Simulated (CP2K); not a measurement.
Consider cyanoketene at its PBE geometry (Å).

```xyz
6

N     2.2322   -0.7726   -0.0394
C     1.2078   -0.2158    0.0360
C    -0.0335    0.4559    0.1269
C    -1.1614   -0.1976   -0.1520
O    -2.1460   -0.7721   -0.3976
H    -0.0992    1.5022    0.4260
```

Method: CP2K XAS_TDP, all-electron GAPW, PBEh(45%), aug-cc-pVDZ, TDA, GW2X-corrected core level, no relativity.

**Question.** Where do the O K-edge lines lie, and how strong are they?

Leading lines: O5 533.11 eV. The leading line of an atom is its first one with 35 % of the strongest within 2.5 eV of its lowest line over the strength cut. Core ionisation energies at this level: O5 541.22 eV.

The first six lines of each atom with a strength over 0.0015:

```
            atom  energy (eV)  states  strength, one atom  above the computed threshold
O5 (bonded to C)       533.11       1              0.0430                              
                       536.21       1              0.0277                              
                       538.44       1              0.0036                              
                       540.50       1              0.0077                              
                       540.69       1              0.0017                              
                       541.12       1              0.0068
```

Lines are vertical, at one geometry, with no vibrational structure. GW2X ionisation energies and lines can be off by 1 to 2 eV either way, and a good line position may hide errors that cancel. These values hold no scalar relativity, about 0.4 eV for O 1s. Rydberg lines, and the discretised continuum above threshold, depend on the basis and the box.

Cost of the run (CP2K, core-level spectrum, PBEh(45%), all-electron, C3HNO, 6 atoms, basis aug-cc-pVDZ): 15 s of wall time on 2 threads of Arm Neoverse V1, shared host.

[Banner, clock and machine lines of the logs are left out without a mark of their own.]

[Logs are printed without paths, hosts, clocks, repeated set-up lines and the standing remarks that a program may print on its own settings, such as how far it seeks lower states.]

[Hosts, paths, dates, database ids (printed as entryN), source tags and the programs' standing remarks are cut or masked in the printed files.]
